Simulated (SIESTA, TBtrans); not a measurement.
**Transport through 13 atomic layers of AlAs(001), As-terminated, between Au(100) leads (relaxed at zero bias, lead layers held)**

A study of how the conductance of 13 atomic layers of AlAs(001), As-terminated, between Au(100) leads (relaxed at zero bias, lead layers held) changes with the level of theory. The current runs along the third cell vector; the first and last atoms are layers of the leads.

Program: SIESTA 5.4.2 and TBtrans 5.4.2. Level of theory: PBE, numerical atomic orbitals (DZP), PseudoDojo norm-conserving files converted to PSML; other levels are named step by step, in the first sound run; inputs show where later runs differ. Results are calculated unless marked as measured.

### 1. Set-up

The cell holds 39 atoms: 26 Au, 7 As and 6 Al. Its edges and angles: a = 4.170 Å, b = 4.170 Å, c = 44.964 Å, α = 90.0°, β = 90.0°, γ = 90.0°. Regions: left electrode layer, 8 atoms (8 Au); scattering region, 23 atoms (10 Au, 7 As and 6 Al); right electrode layer, 8 atoms (8 Au). The structure's axis is c.

### 2. Relaxing the channel

The cell was put together by a script, and a conductance hangs on how the channel binds, so the channel relaxes first, in a cell of fixed length. The input lists the atoms that are held; the electrode layers are among them, since they must match the electrode run.

RELAX.fdf reads:

```
SystemLabel RELAX
NumberOfAtoms 39
NumberOfSpecies 3
%block ChemicalSpeciesLabel
  1 79 Au
  2 33 As
  3 13 Al
%endblock ChemicalSpeciesLabel
LatticeConstant 1.0 Ang
%block LatticeVectors
  4.170000 0.000000 0.000000
  0.000000 4.170000 0.000000
  0.000000 0.000000 44.964411
%endblock LatticeVectors
AtomicCoordinatesFormat Ang
%block AtomicCoordinatesAndAtomicSpecies
  0.000000 0.000000 1.042500 1
  2.085000 2.085000 1.042500 1
  2.085000 0.000000 3.127500 1
  0.000000 2.085000 3.127500 1
  0.000000 0.000000 5.212500 1
  2.085000 2.085000 5.212500 1
  2.085000 0.000000 7.297500 1
  0.000000 2.085000 7.297500 1
  0.000000 0.000000 9.382500 1
  2.085000 2.085000 9.382500 1
  2.085000 0.000000 11.467500 1
  0.000000 2.085000 11.467500 1
  0.000000 0.000000 13.070521 2
  2.085000 0.000000 14.465385 3
  2.085000 2.085000 15.860249 2
  0.000000 2.085000 17.255113 3
  0.000000 0.000000 18.649977 2
  2.085000 0.000000 20.044841 3
  2.085000 2.085000 21.439705 2
  0.000000 2.085000 22.834569 3
  0.000000 0.000000 24.229434 2
  2.085000 0.000000 25.624298 3
  2.085000 2.085000 27.019162 2
  0.000000 2.085000 28.414026 3
  0.000000 0.000000 29.808890 2
  2.085000 0.000000 31.411911 1
  0.000000 2.085000 31.411911 1
  0.000000 0.000000 33.496911 1
  2.085000 2.085000 33.496911 1
  2.085000 0.000000 35.581911 1
  0.000000 2.085000 35.581911 1
  0.000000 0.000000 37.666911 1
  2.085000 2.085000 37.666911 1
  2.085000 0.000000 39.751911 1
  0.000000 2.085000 39.751911 1
  0.000000 0.000000 41.836911 1
  2.085000 2.085000 41.836911 1
  2.085000 0.000000 43.921911 1
  0.000000 2.085000 43.921911 1
%endblock AtomicCoordinatesAndAtomicSpecies
XC.Functional GGA
XC.Authors PBE
PAO.BasisSize DZP
PAO.EnergyShift 0.01 Ry
PAO.SplitNorm 0.15
Mesh.Cutoff 200 Ry
ElectronicTemperature 1200 K
Spin non-polarized
MaxSCFIterations 100
SCF.MustConverge false
SCF.DM.Tolerance 0.001
SCF.H.Tolerance 0.01 eV
SCF.Mixer.Method Pulay
SCF.Mixer.Weight 0.1
SCF.Mixer.History 8
WriteMullikenPop 1
%block kgrid.MonkhorstPack
  3 0 0 0.0
  0 3 0 0.0
  0 0 1 0.0
%endblock kgrid.MonkhorstPack
MD.TypeOfRun Broyden
MD.Steps 14
MD.MaxForceTol 0.1 eV/Ang
MD.MaxDispl 0.15 Ang
Geometry.Must.Converge false
WriteForces true
WriteMDXmol true
%block Geometry.Constraints
  atom [1 -- 8]
  atom [32 -- 39]
%endblock Geometry.Constraints
```

On the command line:

```console
OMP_NUM_THREADS=1 mpirun -n 4 siesta RELAX.fdf > relax.out
```

Output:

```text
[set-up: chosen lines alone; mixer, timer, moment and ruler lines and repeats of a warning are left out throughout]
                           *  WELCOME TO SIESTA  *
reinit: Reading from file RELAX.fdf
reinit: System Label: RELAX
Semicore shell(s) with  8 electrons included in the valence for Au
Semicore shell(s) with 10 electrons included in the valence for As
%block PAO.Basis                 # Define Basis set
# WARNING: This information might be incomplete!
Au                    5                    # Species label, number of l-shells
 n=5   0   1                         # n, l, Nzeta
   2.437
   1.000
 n=6   0   2                         # n, l, Nzeta
   6.130      4.444
   1.000      1.000
 n=5   1   1                         # n, l, Nzeta
   2.867
   1.000
 n=6   1   1                         # n, l, Nzeta
   6.130
   1.000
 n=5   2   2                         # n, l, Nzeta
   4.668      3.122
   1.000      1.000
As                    4                    # Species label, number of l-shells
 n=4   0   2                         # n, l, Nzeta
   4.878      3.442
   1.000      1.000
 n=4   1   2                         # n, l, Nzeta
   6.330      4.543
   1.000      1.000
 n=3   2   1                         # n, l, Nzeta
   2.547
   1.000
 n=4   2   1                         # n, l, Nzeta
   6.330
   1.000
Al                    2                    # Species label, number of l-shells
 n=3   0   2                         # n, l, Nzeta
   6.130      4.449
   1.000      1.000
 n=3   1   2 P   1                   # n, l, Nzeta, Polarization, NzetaPol
   7.969      5.883
   1.000      1.000
%endblock PAO.Basis
siesta: System type = bulk
initatomlists: Number of atoms, orbitals, and projectors:     39   698   884
redata: Spin configuration                          = none
redata: Mesh Cutoff                                 =   200.0000 Ry
redata: Max. number of SCF Iter                     =      100
Total number of electrons:   617.000000
siesta: k-grid: Number of k-points = 5
  [ 1 -- 8 ]
  [ 32 -- 39 ]
                        Begin Broyden opt. move =      0
Attempting to read DM from file... Failed...
InitMesh: MESH = 36 x 36 x 384 = 497664
InitMesh: Mesh cutoff (required, used) =   200.000   201.570 Ry
[...]
iscf     Eharris(eV)        E_KS(eV)     FreeEng(eV)     dDmax    Ef(eV) dHmax(eV)
   scf:    1  -108759.192536  -119845.474651  -119846.733920  1.660041 -0.311226517.527087
   scf:    2  1619384.492585   424149.155683   424148.773805 30.447278-10.819106**********
   scf:    3  -105071.950206  -114718.716078  -114719.415597 31.049289 -0.556370464.131673
   scf:    4  -124482.757707  -124286.978747  -124287.714315 13.381031 -1.949768236.864537
   scf:    5  -125585.177166  -125336.009451  -125336.635507  0.783100 -1.946671 30.774832
   scf:    6  -125266.303343  -125326.646695  -125327.177431  0.300473 -1.888711 47.703922
   scf:    7  -125359.225342  -125365.206785  -125365.767034  0.137263 -1.887705 19.438668
   scf:    8  -125384.409587  -125383.639663  -125384.167568  0.283254 -1.971353 15.127596
   scf:    9  -125387.871489  -125388.821672  -125389.346078  0.219447 -2.062514 14.423906
   scf:   10  -125391.439450  -125391.584207  -125392.103467  0.123054 -2.121947  6.872742
   scf:   11  -125393.497893  -125392.732536  -125393.240837  0.036345 -2.168636  5.360021
   scf:   12  -125393.329111  -125393.071691  -125393.574892  0.014450 -2.194508  4.384500
[... 99 or more further cycles, with the geometry moves between them ...]
   scf:    1  -125388.010865  -125391.848380  -125392.352525  0.072808 -2.378916  9.415898
   scf:    2   124110.533511   -42330.508183   -42331.270331 16.565383  0.124731**********
   scf:    3  -125367.072883  -125368.519205  -125368.973142 16.426815 -2.437132 33.789353
   scf:    4  -125395.310846  -125393.108237  -125393.599536  0.133560 -2.372423  5.616987
   scf:    5  -125393.518970  -125393.654074  -125394.145908  0.039438 -2.376524  2.780745
   scf:    6  -125393.769041  -125393.796743  -125394.289891  0.020704 -2.376517  0.869018
   scf:    7  -125393.815318  -125393.811293  -125394.305065  0.005456 -2.373673  0.309296
   scf:    8  -125393.813001  -125393.812628  -125394.306320  0.001648 -2.373838  0.100441
   scf:    9  -125393.812878  -125393.812844  -125394.306487  0.000980 -2.373963  0.074164
   scf:   10  -125393.812783  -125393.812852  -125394.306580  0.000437 -2.374048  0.033615
   scf:   11  -125393.812990  -125393.812934  -125394.306613  0.000434 -2.374195  0.011914
   scf:   12  -125393.812912  -125393.812924  -125394.306619  0.000135 -2.374165  0.005255
SCF Convergence by DM+H criterion
max |DM_out - DM_in|         :     0.0001349158
max |H_out - H_in|      (eV) :     0.0052553226
SCF cycle converged after 12 iterations
[...]
siesta: E_KS(eV) =          -125393.8129
[...]
Max    0.054404    constrained
[...]
outcoor: Relaxed atomic coordinates (Ang):
[...]
siesta: Final energy (eV):
siesta:  Band Struct. =  -19796.902196
siesta:       Kinetic =   44724.936186
siesta:       Hartree =  338092.389521
siesta:         Edftu =       0.000000
siesta:       Eso     =       0.000000
siesta:    Ext. field =       0.000000
siesta:         Exch. =  -21795.649521
siesta:         Corr. =   -1326.513324
siesta:     Bulk bias =       0.000000
siesta:   Exch.-corr. =  -23122.162845
siesta:  Ion-electron = -724255.125315
siesta:       Ion-ion =  239166.149529
siesta:       Ekinion =       0.000000
siesta: D3 dispersion =       0.000000
siesta:         Total = -125393.812924
siesta:         Fermi =      -2.374165
[...]
WARNING: BASIS_ENTHALPY and BASIS_HARRIS_ENTHALPY files are deprecated. They will be removed in future releases.
[...]
Job completed
Job completed
```

The job ended after 6.1 min (4 MPI ranks of Arm Neoverse V2, shared host; peak memory 1.1 GiB).

Step by step:

| step | energy less that of the first step (eV) |
| --- | --- |
| 1 | 0.0000 |
| 2 | -0.1008 |
| 3 | -0.2539 |
| 4 | -0.2971 |
| 5 | -0.3455 |
| 6 | -0.3504 |
| 7 | -0.3616 |
| 8 | -0.3649 |

The atoms that moved most (Å):

| atom | dx | dy | dz | length |
| --- | --- | --- | --- | --- |
| Au27 | 0.000 | 0.000 | 0.210 | 0.210 |
| Au11 | 0.000 | 0.000 | -0.204 | 0.204 |
| As25 | 0.000 | 0.000 | -0.115 | 0.115 |
| As13 | 0.000 | 0.000 | 0.111 | 0.111 |
| Au29 | 0.000 | 0.000 | 0.086 | 0.086 |
| Au12 | 0.000 | 0.000 | 0.075 | 0.075 |
| Au26 | 0.000 | 0.000 | -0.072 | 0.072 |
| Au10 | 0.000 | 0.000 | -0.071 | 0.071 |

Final coordinates:

```xyz
39
Lattice="4.1700 0.0000 0.0000 0.0000 4.1700 0.0000 0.0000 0.0000 44.9644" Properties=species:S:1:pos:R:3 pbc="T T T"
Au    0.0000    0.0000    1.0425
Au    2.0850    2.0850    1.0425
Au    2.0850    0.0000    3.1275
Au    0.0000    2.0850    3.1275
Au    0.0000    0.0000    5.2125
Au    2.0850    2.0850    5.2125
Au    2.0850    0.0000    7.2975
Au    0.0000    2.0850    7.2975
Au    0.0000    0.0000    9.3342
Au    2.0850    2.0850    9.3117
Au    2.0850    0.0000   11.2633
Au    0.0000    2.0850   11.5427
As    0.0000    0.0000   13.1817
Al    2.0850    0.0000   14.5246
As    2.0850    2.0850   15.8800
Al    0.0000    2.0850   17.2658
As    0.0000    0.0000   18.6569
Al    2.0850    0.0000   20.0489
As    2.0850    2.0850   21.4448
Al    0.0000    2.0850   22.8372
As    0.0000    0.0000   24.2273
Al    2.0850    0.0000   25.6141
As    2.0850    2.0850   26.9953
Al    0.0000    2.0850   28.3519
As    0.0000    0.0000   29.6935
Au    2.0850    0.0000   31.3399
Au    0.0000    2.0850   31.6216
Au    0.0000    0.0000   33.5612
Au    2.0850    2.0850   33.5825
Au    2.0850    0.0000   35.6197
Au    0.0000    2.0850   35.6211
Au    0.0000    0.0000   37.6669
Au    2.0850    2.0850   37.6669
Au    2.0850    0.0000   39.7519
Au    0.0000    2.0850   39.7519
Au    0.0000    0.0000   41.8369
Au    2.0850    2.0850   41.8369
Au    2.0850    0.0000   43.9219
Au    0.0000    2.0850   43.9219
```

Numbers from this step:

* free energy: -125394.3066 eV
* Fermi energy: -2.374 eV
* orbitals: 698
* largest force component on a free atom: 0.05440 eV/Å
* geometry steps: 9

The path lists 8 of the run's 9 geometries; the energy of the last one is missing from the table. From the first geometry to the last the energy changes by -0.370 eV.

### 3. Bulk run of the lead

This step: PBE, numerical atomic orbitals (DZP), PseudoDojo norm-conserving files converted to PSML; periodic bulk run (SIESTA 5.4.2).

System of this step: principal layer of the lead. The cell holds 8 atoms: 8 Au. Cell: a = 4.170 Å, b = 4.170 Å, c = 8.340 Å, α = 90.0°, β = 90.0°, γ = 90.0°. The structure's axis is c.

The half-infinite leads enter through self-energies, which come from the Hamiltonian of one bulk principal layer. This run also gives the lead's Fermi level, to which the junction is matched.

ELEC.fdf reads:

```
SystemLabel ELEC
NumberOfAtoms 8
NumberOfSpecies 3
%block ChemicalSpeciesLabel
  1 79 Au
  2 33 As
  3 13 Al
%endblock ChemicalSpeciesLabel
LatticeConstant 1.0 Ang
%block LatticeVectors
  4.170000 0.000000 0.000000
  0.000000 4.170000 0.000000
  0.000000 0.000000 8.340000
%endblock LatticeVectors
AtomicCoordinatesFormat Ang
%block AtomicCoordinatesAndAtomicSpecies
  0.000000 0.000000 1.042500 1
  2.085000 2.085000 1.042500 1
  2.085000 0.000000 3.127500 1
  0.000000 2.085000 3.127500 1
  0.000000 0.000000 5.212500 1
  2.085000 2.085000 5.212500 1
  2.085000 0.000000 7.297500 1
  0.000000 2.085000 7.297500 1
%endblock AtomicCoordinatesAndAtomicSpecies
XC.Functional GGA
XC.Authors PBE
PAO.BasisSize DZP
PAO.EnergyShift 0.01 Ry
PAO.SplitNorm 0.15
Mesh.Cutoff 300 Ry
ElectronicTemperature 300 K
Spin non-polarized
MaxSCFIterations 200
SCF.MustConverge true
SCF.DM.Tolerance 0.0001
SCF.H.Tolerance 0.001 eV
SCF.Mixer.Method Pulay
SCF.Mixer.Weight 0.05
SCF.Mixer.History 10
WriteMullikenPop 1
%block kgrid.MonkhorstPack
  6 0 0 0.0
  0 6 0 0.0
  0 0 12 0.0
%endblock kgrid.MonkhorstPack
Diag.ParallelOverK true
TS.HS.Save true
TS.DE.Save true
```

On the command line:

```console
OMP_NUM_THREADS=1 mpirun -n 4 siesta ELEC.fdf > periodic.lead.out
```

Output:

```text
[set-up: chosen lines alone; mixer, timer, moment and ruler lines and repeats of a warning are left out throughout]
                           *  WELCOME TO SIESTA  *
reinit: Reading from file ELEC.fdf
reinit: System Label: ELEC
Semicore shell(s) with  8 electrons included in the valence for Au
Semicore shell(s) with 10 electrons included in the valence for As
%block PAO.Basis                 # Define Basis set
# WARNING: This information might be incomplete!
Au                    5                    # Species label, number of l-shells
 n=5   0   1                         # n, l, Nzeta
   2.437
   1.000
 n=6   0   2                         # n, l, Nzeta
   6.130      4.444
   1.000      1.000
 n=5   1   1                         # n, l, Nzeta
   2.867
   1.000
 n=6   1   1                         # n, l, Nzeta
   6.130
   1.000
 n=5   2   2                         # n, l, Nzeta
   4.668      3.122
   1.000      1.000
As                    4                    # Species label, number of l-shells
 n=4   0   2                         # n, l, Nzeta
   4.878      3.442
   1.000      1.000
 n=4   1   2                         # n, l, Nzeta
   6.330      4.543
   1.000      1.000
 n=3   2   1                         # n, l, Nzeta
   2.547
   1.000
 n=4   2   1                         # n, l, Nzeta
   6.330
   1.000
Al                    2                    # Species label, number of l-shells
 n=3   0   2                         # n, l, Nzeta
   6.130      4.449
   1.000      1.000
 n=3   1   2 P   1                   # n, l, Nzeta, Polarization, NzetaPol
   7.969      5.883
   1.000      1.000
%endblock PAO.Basis
siesta: System type = bulk
initatomlists: Number of atoms, orbitals, and projectors:      8   152   200
redata: Spin configuration                          = none
redata: Mesh Cutoff                                 =   300.0000 Ry
redata: Max. number of SCF Iter                     =      200
Total number of electrons:   152.000000
siesta: k-grid: Number of k-points = 240
Attempting to read DM from file... Failed...
InitMesh: MESH = 48 x 48 x 90 = 207360
InitMesh: Mesh cutoff (required, used) =   300.000   321.851 Ry
[...]
iscf     Eharris(eV)        E_KS(eV)     FreeEng(eV)     dDmax    Ef(eV) dHmax(eV)
   scf:    1   -32185.910798   -32225.055074   -32225.065596  1.796731  0.693016 11.990292
   scf:    2   -32236.641173   -32230.953244   -32230.963551  0.103014  0.419524 10.613905
   scf:    3   -32260.927681   -32251.847213   -32251.854933  0.662901 -1.443272  0.136670
   scf:    4   -32251.781225   -32251.820534   -32251.828362  0.018868 -1.514937  0.263518
   scf:    5   -32251.868657   -32251.850413   -32251.858054  0.016492 -1.559256  0.049754
   scf:    6   -32251.846700   -32251.849534   -32251.857133  0.007368 -1.545263  0.079564
   scf:    7   -32251.851424   -32251.850924   -32251.858540  0.005021 -1.556453  0.006072
mix: Pulay -- inversion failed, > SVD [rank/size] 4 / 6
   scf:    8   -32251.850933   -32251.850933   -32251.858547  0.000454 -1.555685  0.001430
   scf:    9   -32251.850932   -32251.850932   -32251.858547  0.000003 -1.555665  0.001424
   scf:   10   -32251.850932   -32251.850932   -32251.858547  0.000007 -1.555657  0.001343
   scf:   11   -32251.850933   -32251.850932   -32251.858547  0.000006 -1.555649  0.001265
   scf:   12   -32251.850932   -32251.850932   -32251.858548  0.000097 -1.555519  0.000104
SCF Convergence by DM+H criterion
max |DM_out - DM_in|         :     0.0000974669
max |H_out - H_in|      (eV) :     0.0001039716
SCF cycle converged after 12 iterations
[...]
siesta: E_KS(eV) =           -32251.8509
[...]
Max    0.027535    constrained
[...]
siesta: Final energy (eV):
siesta:  Band Struct. =   -5007.516818
siesta:       Kinetic =    9241.665178
siesta:       Hartree =    5919.500859
siesta:         Edftu =       0.000000
siesta:       Eso     =       0.000000
siesta:    Ext. field =       0.000000
siesta:         Exch. =   -5336.336898
siesta:         Corr. =    -329.981047
siesta:     Bulk bias =       0.000000
siesta:   Exch.-corr. =   -5666.317945
siesta:  Ion-electron =  -22022.385210
siesta:       Ion-ion =  -19724.313815
siesta:       Ekinion =       0.000000
siesta: D3 dispersion =       0.000000
siesta:         Total =  -32251.850932
siesta:         Fermi =      -1.555519
[...]
WARNING: BASIS_ENTHALPY and BASIS_HARRIS_ENTHALPY files are deprecated. They will be removed in future releases.
[...]
Mulliken Atomic Populations:
Atom #   charge [q] valence [e]  Species
     1     0.000000   19.000000  Au
     2     0.000000   19.000000  Au
     3    -0.000000   19.000000  Au
     4     0.000000   19.000000  Au
     5    -0.000000   19.000000  Au
     6     0.000000   19.000000  Au
     7    -0.000000   19.000000  Au
     8    -0.000000   19.000000  Au
--------------------
 Total    -0.000000
[...]
Job completed
Job completed
```

The job ended after 17 s (4 MPI ranks; peak memory 0.79 GiB).

Numbers from this step:

- free energy: -32251.8585 eV
- Fermi energy: -1.556 eV
- orbitals: 152
- largest coupling past the next principal layer: 0 eV

SIESTA lists orbital radii in bohr. The longest on the lead's atoms, 6.13 bohr, is 3.24 Å, so two such orbitals overlap up to 6.49 Å; the nearest atoms of layers two apart are 10.63 Å apart. The projectors of the pseudopotentials let the Hamiltonian reach a little farther than the overlap.

The open system couples each principal layer to its neighbours alone. The stored Hamiltonian has no element past the next layer.

(Continued in part 2 of 3.)

[Logs are printed without paths, hosts, clocks, repeated set-up lines and the standing remarks that a program may print on its own settings, such as how far it seeks lower states.]

[Hosts, paths, dates, database ids (printed as entryN), source tags and the programs' standing remarks are cut or masked in the printed files.]

[The hand estimate by Mott's formula is printed only where it lies within 25 % of the full integral.]
